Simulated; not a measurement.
# GeSe2 monolayer (2H): energy less the reference against strain, fitted and tested on a withheld row

System: GeSe2 monolayer (2H), 1 Ge and 2 Se in the cell. From the study “GeSe2 monolayer (2H): modes against uniaxial strain along a, the zigzag direction, with the width clamped”.

Method: DFT PBE, scalar-relativistic, plane waves, PAW; PAW set soft_1. Settings shared by all rows: cutoff 420 eV, 15×15×1 k-mesh. The width is clamped, so the contraction across the strain that a free sheet shows is left out. The starting cell was built on a prototype and not taken from a measurement. Only the zone centre was solved, so an instability at another wavevector cannot show here.

Energies are extrapolated to zero smearing, and E0 is that at rest; imaginary frequencies occur in the series; the cell is clamped and the atoms are relaxed; all runs use 15×15×1 k points and Methfessel-Paxton smearing of 0.2 eV.

Results; the value marked ? is withheld:

```tsv
strain (%)	energy less the reference (meV/atom)
-3	7.04
-2	3.13
-1	0.79
0	0.00
1	?
2	2.75
3	6.07
4	10.60
5	16.25
```

**Question.** Choose a law, fit it, and give the withheld energy less the reference (strain = 1 %).

**Law.** Counted from rest, the energy starts with the square of the strain, and a cubic term holds the first anharmonic part. In symbols, E = c2 x² + c3 x³, x in %, with energy less the reference in meV/atom.

**Fit.** Least squares on 7 rows gives c2 = 0.73184 and c3 = -0.01671.

```tsv
strain (%)	computed	fit	computed − fit
-3	7.04	7.038	0.002
-2	3.13	3.061	0.069
-1	0.79	0.749	0.041
2	2.75	2.794	-0.044
3	6.07	6.135	-0.065
4	10.60	10.640	-0.040
5	16.25	16.207	0.043
```

The cubic term is negative, so stretching costs less than compression of the same size.

**Prediction.** At strain = 1 % the law predicts 0.715 meV/atom. The computed value is 0.69 meV/atom, 0.025 below the prediction. The row lies between fitted rows, so this is an interpolation. The miss is smaller than the rms residual of the fit, 0.048.

Measured cost of this study's runs, whether or not they are used above (PBE, GeSe2, 3 atoms, k-mesh 15×15×1, cutoff 420 eV), all on 4 threads of Arm Neoverse V1, shared host:

| run | runs | wall time |
| --- | --- | --- |
| cell relaxation | 2 | 42 to 49 s each |
| DFPT phonons | 9 | 1.8 to 3 min each |
| relaxation of atoms | 8 | 59 to 86 s each |

[Logs are printed without paths, hosts, clocks, repeated set-up lines and the standing remarks that a program may print on its own settings, such as how far it seeks lower states.]

[Hosts, paths, dates, database ids (printed as entryN), source tags and the programs' standing remarks are cut or masked in the printed files.]
